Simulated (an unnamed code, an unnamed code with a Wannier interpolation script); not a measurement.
An input for the unnamed code (Te2Pt (1T monolayer)):

```yaml
crystal:
  lattice:
    - [4.0267572105, 0.0, 0.0]
    - [-2.0133786052, 3.4872740392, 0.0]
    - [0.0, 0.0, 28.7]
  atoms:
    - { symbol: Pt, position: [0.0, 0.0, 0.5] }
    - { symbol: Te, position: [0.3333333333, 0.6666666667, 0.5483293214] }
    - { symbol: Te, position: [0.6666666667, 0.3333333333, 0.4516706786] }
  periodic: [true, true, false]
kpoints:
  mp_grid: { grid: [6, 6, 1] }
hamiltonian:
  xc: pbe
scf:
  occupations: { method: fixed }
  n_extra_bands: 197
output:
  wannier:
    kmesh: [6, 6, 1]
    projections: [{ species: Pt, l: d, shell: 5 }, { species: Te, l: p, shell: 5 }]
    minimise: true
    write_hr: true
    seedname: w
    conv_tol: 1.0e-07
    max_iter: 4000
    disentanglement:
      window: [-11.03, -0.5]
      frozen_window: [-11.03, -3.5]
      conv_tol: 1.0e-08
```

```sh
dft run input.yaml --threads 8 --pin off --max-ram 18432MiB --backend cpu --events-out ev --progress --plain --runs-dir out
```

How long will it take on 8 threads of Intel Xeon at 2.70GHz, shared host, and how much memory?

It took 36 s; on shared hardware allow 18 s to 72 s. Peak host memory was 3.2 GiB.

[Paths, hosts, dates, memory and timing lines, banners, echoed tables and standing remarks are left out of the program output.]

[Logs are printed without paths, hosts, clocks, repeated set-up lines and the standing remarks that a program may print on its own settings, such as how far it seeks lower states.]

[Runs of the session that timed out or met a known fault of the program may be left out.]

[Hosts, paths, dates, database ids (printed as entryN), source tags and the programs' standing remarks are cut or masked in the printed files.]
